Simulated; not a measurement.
# Ionisation potential and electron affinity of SnC (honeycomb monolayer)

Wanted: ionisation potential and electron affinity of SnC (honeycomb monolayer) from density functionals and G0W0.

Main program and level: unnamed code; density functionals and G0W0, plane waves, PAW, Coulomb interaction cut off across the vacuum.

## Step 1: The starting structure

The cell holds 2 atoms: 1 Sn and 1 C. Cell: a = 3.556 Å, b = 3.556 Å, c = 23.200 Å, α = 90.0°, β = 90.0°, γ = 120.0°. Vacuum lies along c.

The structure was relaxed with PBEsol-D3(BJ). The runs that relaxed it are not among those shown. The Coulomb interaction is cut off across the vacuum.

## Step 2: PBEsol, 6×6×1 mesh

The cheap functional maps the bands first; the places of the edges decide which points the dearer methods must see.

This step: DFT, PBEsol, plane waves, PAW; PAW set soft_1.

Contents of input.yaml:

```yaml
crystal:
  lattice:
    - [3.5557480659, 0.0, 0.0]
    - [-1.7778740329, 3.0793681545, 0.0]
    - [0.0, 0.0, 23.2]
  atoms:
    - { symbol: Sn, position: [0.3333333333, 0.6666666667, 0.5] }
    - { symbol: C, position: [0.6666666667, 0.3333333333, 0.5] }
  periodic: [true, true, false]
kpoints:
  mp_grid: { grid: [6, 6, 1] }
  band_path:
    path:
      - [0, 0, 0]
      - [0.5, 0, 0]
      - [0.3333333333333, 0.3333333333333, 0]
      - [0, 0, 0]
    npoints: 10
hamiltonian:
  xc: pbesol
  pseudopotentials: { kind: paw, paw: { folder: soft_1 }, xc_functional: pbe }
scf:
  occupations: { method: fermi_dirac, width: 0.02 }
  n_extra_bands: 4
output:
  eigenvalues: true
  write_density: true
  write_potential: true
  elf: true
  volumetric_format: npy
```

On the command line:

```console
$ dft run input.yaml --threads 8 --pin off --max-ram 17510MiB --backend cpu --events-out ev --progress --plain --runs-dir out
```

Numbers of over 12 decimals in the logs are rounded to 6 here.

What it wrote:

```text
scf.n_extra_bands = 4 over 9 filled bands (N_el = 18.0): the run solves 13 bands
Engine: dft, x86_64-unknown-linux-gnu
Pseudopotentials: kind: paw
Pseudopotential: Sn, paw, valence charge 14, recommended cutoff 420 eV (normal), soft_1/Sn.paw
Pseudopotential: C, paw, valence charge 4, recommended cutoff 420 eV (normal), soft_1/C.paw
Functional definition: PBEsol
  exchange = pbesol_x
  correlation = pbesol_c
Crystal: 2 atoms, lattice volume = 254.027 Å³
Basis set: ecut = 420 eV, 4907 PW (Γ)
Bands: 13, of which v1, the nominal top of the filled ones, is band 9 counted from 1 (8 counted from 0)
Symmetry: 12 space group operations
Space group: P-6m2 (ITA 187), of the structure as read, at distance tolerance 6.3e-5 Å
k-points: 7 of 36 (time reversal used)
Non-local potential: Sn, projectors of the file, l = 0: 2, l = 1: 2, l = 2: 2, l = 3: 1
Non-local potential: C, projectors of the file, l = 0: 2, l = 1: 2, l = 2: 1
PAW form: soft (Blöchl's): semilocal exchange-correlation on the pseudo side does not see the compensation charge
PAW frozen core: Sn, regenerated for the run's functional, and the local potential with it (the file was generated under x = pbe(κ = 0.804, μ = 0.219515), c = pbe(β = 0.066725))
PAW frozen core: C, regenerated for the run's functional, and the local potential with it (the file was generated under x = pbe(κ = 0.804, μ = 0.219515), c = pbe(β = 0.066725))
PAW one-centre angular grid: Sn, 590 points (default); XC on 64 Gauss nodes
PAW one-centre angular grid: C, 110 points (default); XC on 64 Gauss nodes
Initial density: superposition of atomic densities (neutral atoms: chi_scale 0, normalization atom)
Initial wavefunctions: pseudopotential atomic-orbital guess
Functional: x = pbesol(κ = 0.804, μ = 0.123457), c = pbesol(β = 0.046)
SCF iter   1: F=—  HF=-6196.218513 eV  |F-HF|=—  |Δ(HF+E_count)|=         —  Δρ=4.52e-2  dr2=9.25e0  ethr=3.10e-3  ⟨swp⟩=11.9  Hψ=878  notcnv=0
preconditioner: auto → none  [insulator: Δε(μ)=2.291 eV  Ē_g=18.774 eV  σ=0.020 eV  W_gap=1.00  n_scr=12 (ndim 8)  ℏωp=9.9 eV  f_vac=0.771  D(μ)=0.00/eV (n_scr^D=0)  ε∞_Penn≈1.3]
SCF iter   2: F=—  HF=-6194.739249 eV  |F-HF|=—  |Δ(HF+E_count)|=    1.48e0  Δρ=3.39e-2  dr2=3.74e0  ethr=3.10e-3  ⟨swp⟩=5.1  Hψ=347  notcnv=0
SCF iter   3: F=—  HF=-6193.800939 eV  |F-HF|=—  |Δ(HF+E_count)|=   9.38e-1  Δρ=6.50e-3  dr2=7.24e-2  ethr=3.10e-3  ⟨swp⟩=4.1  Hψ=271  notcnv=0
SCF iter   4: F=—  HF=-6193.793601 eV  |F-HF|=—  |Δ(HF+E_count)|=   7.34e-3  Δρ=2.38e-3  dr2=1.33e-2  ethr=4.02e-4  ⟨swp⟩=4.1  Hψ=209  notcnv=0
SCF iter   5: F=—  HF=-6193.789141 eV  |F-HF|=—  |Δ(HF+E_count)|=   4.46e-3  Δρ=7.93e-4  dr2=1.53e-3  ethr=7.39e-5  ⟨swp⟩=3.6  Hψ=200  notcnv=0
SCF iter   6: F=—  HF=-6193.788812 eV  |F-HF|=—  |Δ(HF+E_count)|=   3.29e-4  Δρ=1.17e-4  dr2=2.44e-5  ethr=8.49e-6  ⟨swp⟩=3.1  Hψ=202  notcnv=0
SCF iter   7: F=—  HF=-6193.788804 eV  |F-HF|=—  |Δ(HF+E_count)|=   8.08e-6  Δρ=5.01e-5  dr2=5.31e-6  ethr=1.36e-7  ⟨swp⟩=3.4  Hψ=221  notcnv=0
SCF iter   8: F=—  HF=-6193.788802 eV  |F-HF|=—  |Δ(HF+E_count)|=   2.03e-6  Δρ=1.57e-5  dr2=5.30e-7  ethr=2.95e-8  ⟨swp⟩=2.9  Hψ=180  notcnv=0
SCF iter   9: F=-6193.788802 eV  HF=-6193.788802 eV  |F-HF|=1.88e-8  |Δ(HF+E_count)|=   2.07e-7  Δρ=4.05e-6  dr2=3.09e-8  ethr=5.56e-10  ⟨swp⟩=6.7  Hψ=494  notcnv=0
SCF 1 converged in 9 iterations: F = -6193.788802 eV  dr2 = 3.09e-8
[...]
NSCF: frozen V_eff on 31 k-points
WARN: The output density's exchange-correlation potential varies sharply where the density is thin. Do not read a vacuum level from v_tot or v_xc, or from such a field of the output density. On a cell that repeats whose density bears no net charge and no dipole along the vacuum's axis use v_es (v_loc + v_h of the components); under efield.dipole_correction with no amplitude use v_es + v_field, which holds any externa [...]
SCF converged after 9 iterations
Free energy (F): -6193.788802 eV
Harris-Foulkes:  -6193.788802 eV  (|F-HF|=1.88e-8)
Internal energy: -6193.788802 eV  (E = F + TS)
E sigma→0 (E₀):  -6193.788802 eV
Fermi energy:    -4.027098 eV
--- Per-component energies (eV) ---
  E_band       = -333.490880
  E_kinetic    = 252.455586
  E_local      = -15032.639655  (includes V_loc(G=0)·N_el)
  E_nonlocal   = 170.999726
  E_hartree    = 7372.354830
  E_xc         = -169.468048
  E_vxc        = -135.722521  (∫ρ·V_xc dr)
  E_paw        = -4393.308117  (= ΣΔE_a)
  E_vpaw       = -333.293403  (= ΣTr[D̂ρ^β])
  E_aug_tail   = 0.000322  (compensation charges beyond the density's cutoff)
  E_ewald      = 5605.510614
  E_core_change = 0.305940  (= ΣΔE_core)
  E_smearing   = -0.000000  (= −TS)
  E_closure    = -0.000000  (closes the sum)
  Σ components = -6193.788802   (vs F -6193.788802, Δ=0.00e0)
--- Band table (eV; the first three rows and the last of 7) ---
  k-point 0: bands = [... 5 lower, -17.0771, -7.6958, -5.2198, -5.2198, -3.4537, -0.5281 (-0.5325°), -0.5072, 0.6082]
  k-point 1: bands = [... 5 lower, -16.7155, -7.3638, -7.2827, -5.8387, -2.2308, -0.3495 (-0.3505°), -0.0228, 0.8018]
  k-point 2: bands = [... 5 lower, -15.6725, -10.2559, -6.8076, -6.1621, -1.6973, -1.1998, 0.6754, 1.6387]
  k-point 6: bands = [... 5 lower, -14.1019, -11.8351, -9.3818, -4.6144, -2.5402, 0.7164, 1.7690, 2.7285]
  ° read free of the cell's end (the report's vacuum.weakly_bound_levels)
```

Elapsed: 1.1 s, on 8 threads of AMD EPYC 7B13 (Zen 3), shared host; peak memory 0.54 GiB; 6.6 s of CPU time.

Numbers from this step:

```
filled bands                    : 9
gap                             : 1.161 eV
valence top at                  : K
conduction bottom at            : Γ
least direct gap                : 1.766 eV
cell height                     : 23.2 Å
thickness between outer atoms   : 0 Å
ionisation potential (top face) : 4.614 eV
electron affinity (top face)    : 3.454 eV
```

The gap is indirect, with the least direct gap 0.61 eV higher.

Table of planar mean of the electrostatic potential energy by height above the sheet's middle:

```tsv
height above the sheet's middle (Å)	planar mean of the electrostatic potential energy (eV)
-6.96	-1.8e-5
-6.53	0
-6.24	0
-5.80	-3.0e-5
-5.51	-3.9e-5
-5.08	-2.8e-5
-4.64	-1.9e-4
-4.35	-4.0e-4
-3.92	-0.00122
-3.62	-0.00280
-3.19	-0.00971
-2.75	-0.0325
-2.46	-0.0727
-2.03	-0.242
-1.74	-0.536
-1.30	-1.75
-0.87	-6.13
-0.58	-11.7
-0.14	-16.4
0.14	-16.4
0.58	-11.7
0.87	-6.13
1.30	-1.75
1.74	-0.536
2.03	-0.242
2.46	-0.0727
2.75	-0.0325
3.19	-0.00971
3.62	-0.00280
3.92	-0.00122
4.35	-4.0e-4
4.64	-1.9e-4
5.08	-2.8e-5
5.51	-3.9e-5
5.80	-3.0e-5
6.24	0
6.53	0
6.96	-1.8e-5
```

## Step 3: HSE06, 6×6×1 mesh

HSE06 mixes in a quarter of exact exchange at short range. Exchange couples all pairs of k points, which makes a full band path dear, so levels are read on the mesh and at chosen points.

This step: DFT, HSE06, plane waves, PAW; PAW set soft_1.

Contents of input.yaml:

```yaml
crystal:
  lattice:
    - [3.5557480659, 0.0, 0.0]
    - [-1.7778740329, 3.0793681545, 0.0]
    - [0.0, 0.0, 23.2]
  atoms:
    - { symbol: Sn, position: [0.3333333333, 0.6666666667, 0.5] }
    - { symbol: C, position: [0.6666666667, 0.3333333333, 0.5] }
  periodic: [true, true, false]
kpoints:
  mp_grid: { grid: [6, 6, 1] }
  band_path:
    path: [[0.0, 0.0, 0.0], [0.5, 0.0, 0.0], [0.3333333333, 0.3333333333, 0.0]]
    npoints: 1
hamiltonian:
  xc: hse06
  pseudopotentials: { kind: paw, paw: { folder: soft_1 } }
scf:
  occupations: { method: fixed }
  n_extra_bands: 4
output:
  eigenvalues: true
```

What it wrote:

```text
[...]
davidson cushion auto → on  (no smearing: the cushion is to keep the highest requested band from converging to the state above it; pin scf.eigensolver.cushion to override)
Crystal: 2 atoms, lattice volume = 254.027 Å³
Basis set: ecut = 420 eV, 4907 PW (Γ)
Bands: 13, of which v1, the nominal top of the filled ones, is band 9 counted from 1 (8 counted from 0)
Symmetry: 12 space group operations
[...]
k-points: 7 of 36 (time reversal used)
[...]
iter 1 solved again at ethr=5.65e-2 eV; its pass at ethr=1.00e-1 eV (dr2=1.02e1 eV) is discarded
[...]
SCF iter   6: F=-6272.561393 eV  HF=-6272.561456 eV  |F-HF|=6.36e-5  |Δ(HF+E_count)|=   5.52e-4  Δρ=2.13e-4  dr2=8.88e-5  ethr=1.18e-5  ⟨swp⟩=4.6  Hψ=272  notcnv=0  defer=6
SCF 1 stopped early in 6 iterations: F = -6272.561393 eV  dr2 = 8.88e-5
[...]
NSCF: frozen V_eff on 3 k-points
hybrid SCF converged: 2 outer / 10 inner (+6 warm-up), last move |dexx| = 3.50e-7 eV, tail = 3.75e-8 eV
Stability not checked: this state was not tested for a lower state beside it, because the functional holds exact exchange (a hybrid, or Hartree-Fock), whose exchange loop this test does not read (fock_operator; see scf.lower_state_search)
Free energy (F): -6276.635854 eV
Frozen-core exchange: fock
[...]
Internal energy: -6276.635854 eV  (E = F + TS)
E sigma→0 (E₀):  -6276.635854 eV
Fermi energy:    -4.911289 eV
[...]
--- Band table (eV; the first three rows and the last of 7) ---
  k-point 0: bands = [... 5 lower, -18.7139, -8.3171, -5.5783, -5.5783, -2.9170, -0.3743, -0.3644, 0.7530]
  k-point 1: bands = [... 5 lower, -18.3208, -7.8514, -7.8379, -6.2421, -1.7277, -0.0713, 0.2007, 1.0229]
  k-point 2: bands = [... 5 lower, -17.2000, -11.0171, -7.2926, -6.5920, -1.0647, -0.6629, 0.9462, 1.7028]
  k-point 6: bands = [... 5 lower, -15.5981, -12.6474, -10.0576, -4.9113, -2.0834, 1.6068, 2.2067, 3.3784]
  the weakly bound empty levels are not read free of the cell's end (exact_exchange)
```

Elapsed: 17 s, on 8 threads; peak memory 2.8 GiB; 1.9 min of CPU time.

Numbers from this step:

```yaml
gap: 1.994 eV
valence_top_at: K
conduction_bottom_at: Γ
least_direct_gap: 2.661 eV
cell_height: 23.2 Å
thickness_between_outer_atoms: 0 Å
ionisation_potential_top_face: 4.911 eV
electron_affinity_top_face: 2.917 eV
exact_exchange_fraction: 0.25
```

The gap stands +0.83 eV against PBEsol.

## Step 4: G0W0@PBEsol, 160 bands, 6×6×1 mesh

G0W0 replaces the xc potential by the self-energy, built once from these orbitals. Only a window of levels is corrected, while the sums run over the empty bands that the input names. This step takes PAW set soft_1 files.

This step: G0W0 on PBEsol, plane waves, PAW; PAW set soft_1.

Contents of input.yaml:

```yaml
crystal:
  lattice:
    - [3.5557480659, 0.0, 0.0]
    - [-1.7778740329, 3.0793681545, 0.0]
    - [0.0, 0.0, 23.2]
  atoms:
    - { symbol: Sn, position: [0.3333333333, 0.6666666667, 0.5] }
    - { symbol: C, position: [0.6666666667, 0.3333333333, 0.5] }
  periodic: [true, true, false]
kpoints:
  mp_grid: { grid: [6, 6, 1] }
hamiltonian:
  xc: pbesol
  pseudopotentials: { kind: paw, paw: { folder: soft_1 }, xc_functional: pbe }
scf:
  occupations: { method: fixed }
gw:
  n_empty_bands: 151
  ecut_chi: 41
  qp_bands: [v2, c2]
  qp_kpoints: band_edges
  screening: { model: contour_deformation }
```

What it wrote:

```text
[...]
Crystal: 2 atoms, lattice volume = 254.027 Å³
Basis set: ecut = 420 eV, 4907 PW (Γ)
Bands: 13, of which v1, the nominal top of the filled ones, is band 9 counted from 1 (8 counted from 0)
Symmetry: 12 space group operations
[...]
k-points: 7 of 36 (time reversal used)
[...]
1    11     -0.3496    -3.7364    -2.6983    -6.9650  0.7303     0.1882     0.1807  root
[...]
6     8     -9.3818   -17.1109     3.4589   -13.4151  0.6272    -9.6232    -9.6186  root
     6     9     -4.6144   -15.4655     1.7288   -13.6021  0.6964    -4.7497    -4.7490  root
     6    10     -2.5403    -6.9126    -3.0549   -10.6355  0.7313    -1.8489    -1.8722  root
     6    11      0.7164    -8.6830    -4.7465   -14.4768  0.6561     1.8615     1.7637  root
[key lines of the parts left out:]
SCF converged after 8 iterations
Free energy (F): -6193.788802 eV
Fermi energy:    -4.614360 eV
```

The job ended after 9.9 s (8 threads; peak memory 1.7 GiB).

Numbers from this step:

| Quantity | Value |
| --- | --- |
| bands summed | 160 |
| plane waves in the screening matrix | 139 |
| G0W0 gap on the mesh | 2.170 eV |
| k of the valence top | 0.3333, 0.3333, 0 |
| k of the conduction bottom | 0, 0, 0 |
| starting gap on the mesh | 1.161 eV |
| least direct G0W0 gap on the computed points | 2.624 eV |

The gap on the mesh goes from 1.16 eV to 2.17 eV, a correction of +1.01 eV. Between the two edge states, bare exchange in place of the xc potential would open the gap by 5.91 eV, and correlation takes back 4.90 eV.

## Step 5: G0W0@PBEsol, 383 bands, 6×6×1 mesh

Another rung: the empty bands reach about as high as the screening cutoff, so the two stay in balance.

Edit input.yaml of step 4 so:

```diff
@@ -16,5 +16,6 @@
   occupations: { method: fixed }
+  convergence: { dr2_threshold: 1.0e-10 }
 gw:
-  n_empty_bands: 151
-  ecut_chi: 41
+  n_empty_bands: 374
+  ecut_chi: 75.0
   qp_bands: [v2, c2]
```

What it wrote:

```text
[...]
Crystal: 2 atoms, lattice volume = 254.027 Å³
Basis set: ecut = 420 eV, 4907 PW (Γ)
Bands: 13, of which v1, the nominal top of the filled ones, is band 9 counted from 1 (8 counted from 0)
Symmetry: 12 space group operations
[...]
k-points: 7 of 36 (time reversal used)
[...]
1    11     -0.3496    -3.7368    -2.8529    -6.9657  0.7340     0.0292     0.0262  root
[...]
6     8     -9.3819   -17.1110     3.2295   -13.4151  0.6287    -9.8690    -9.8483  root
     6     9     -4.6145   -15.4657     1.4576   -13.6021  0.6900    -5.0277    -5.0204  root
     6    10     -2.5403    -6.9125    -3.2554   -10.6356  0.7306    -2.0624    -2.0727  root
     6    11      0.7163    -8.6829    -5.0127   -14.4767  0.6514     1.5493     1.4975  root
[key lines of the parts left out:]
SCF converged after 11 iterations
Free energy (F): -6193.788802 eV
Fermi energy:    -4.614515 eV
```

Run time: 51 s. Hardware: 8 threads; peak memory 4.6 GiB.

Numbers from this step:

- bands summed: 383
- plane waves in the screening matrix: 399
- G0W0 gap on the mesh: 2.284 eV
- k of the valence top: 0.3333, 0.3333, 0
- k of the conduction bottom: 0, 0, 0
- starting gap on the mesh: 1.161 eV
- least direct G0W0 gap on the computed points: 2.860 eV

Against the run with 6×6×1 mesh, 151 empty bands, screening to 41 eV, PAW set soft_1 files, the gap moves by +0.11 eV.

## Step 6: Edges on one scale

Energies in eV below the vacuum level of the top face. Times are wall times on 8 threads of AMD EPYC 7B13 (Zen 3), shared host, good to a factor of about two.

```tsv
level	mesh	ionisation potential	electron affinity	difference	time
PBEsol	6×6×1	4.61	3.45	1.16	1.1 s
HSE06	6×6×1	4.91	2.92	1.99	17 s
G0W0@PBEsol, 160 bands	6×6×1	4.75	2.58	2.17	9.9 s
G0W0@PBEsol, 383 bands	6×6×1	5.02	2.74	2.28	51 s
```

## Step 7: What came out

```yaml
pbesol: IP 4.61 eV, EA 3.45 eV
hse06: IP 4.91 eV, EA 2.92 eV
g0w0_pbesol_383_bands_short_of_the_band_limit: IP 5.02 eV, EA 2.74 eV
estimated_g0w0_limit: IP 5.22 eV, EA 2.85 eV
known_limits: not at the basis limit; coarse mesh for a sheet; no spin-orbit coupling
```

From 160 to 383 bands the ionisation potential grows by +0.27 eV while the gap changes by +0.11 eV. A line in one over the bands estimates limits of 5.22 eV and 2.85 eV. Against PBEsol, G0W0 at that limit moves the valence edge by −0.60 eV and the conduction edge by +0.60 eV. Absolute G0W0 levels, the valence edge above all, usually converge more slowly with bands than the gap, and all values hold for this one mesh. The mesh in the plane is coarse for a sheet; gap and any exciton binding can still move on denser ones. The many-body steps are scalar-relativistic: spin-orbit coupling is not in them.

[Paths, hosts, dates, memory and timing lines, banners, echoed tables and standing remarks are left out of the program output.]

[Logs are printed without paths, hosts, clocks, repeated set-up lines and the standing remarks that a program may print on its own settings, such as how far it seeks lower states.]

[Runs of the session that timed out or met a known fault of the program may be left out.]

[Cells called generated may have been cut or substituted from an entry of the Crystallography Open Database or the Materials Project.]

[Hosts, paths, dates, database ids (printed as entryN), source tags and the programs' standing remarks are cut or masked in the printed files.]
